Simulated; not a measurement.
Records of electronic-structure calculations.

**Current across vacuum gaps: Rh(111) / 4.75 Å vacuum / Rh(111) and others**

The cell holds 24 atoms: 24 Rh. Its edges and angles: a = 2.689 Å, b = 2.689 Å, c = 67.056 Å, α = 90.0°, β = 90.0°, γ = 120.0°. It derives from Rh. Regions: left lead, 12 atoms (12 Rh); right lead, 12 atoms (12 Rh). Vacuum lies along c.

| Quantity | Value |
| --- | --- |
| method | plane-wave DFT, LDA, PAW files; density and current solved under bias between two reservoirs (Landauer), atoms on ideal sites; PAW set soft_1 |
| program | unnamed code |
| settings of one run | cutoff 420 eV, 8×8×1 k-mesh, Fermi-Dirac occupations, smearing width 0.1 eV, left face Rh(111), right face Rh(111), gap 4.75 A, plane to plane, PAW set soft 1 |
| cost | 3 runs, 7.5 min in all on 8 threads of Arm Neoverse V2, shared host (the runs of this entry) |
| notes | The program’s warnings: xc potential rough in thin density. |
| I/V at 0.6 V, gap 3.25 Å | 0.7439 G0 per cell |
| I/V at 0.6 V, gap 4.75 Å | 0.1079 G0 per cell |
| I/V at 0.6 V, gap 6.5 Å | 0.003761 G0 per cell |
| decay constant β over all gaps | 1.63 Å⁻¹ |
| decay constant β between the two widest gaps | 1.92 Å⁻¹ |
| apparent barrier ħ²β²/8m from the widest gaps | 3.50 eV |

Between the two widest gaps the current (at 0.6 V) falls by a factor of 6.8 per ångström (β = 1.9 Å⁻¹), an apparent barrier of 3.5 eV. The gaps are counted from plane to plane of nuclei.

[Hosts, paths, dates, database ids (printed as entryN), source tags and the programs' standing remarks are cut or masked in the printed files.]
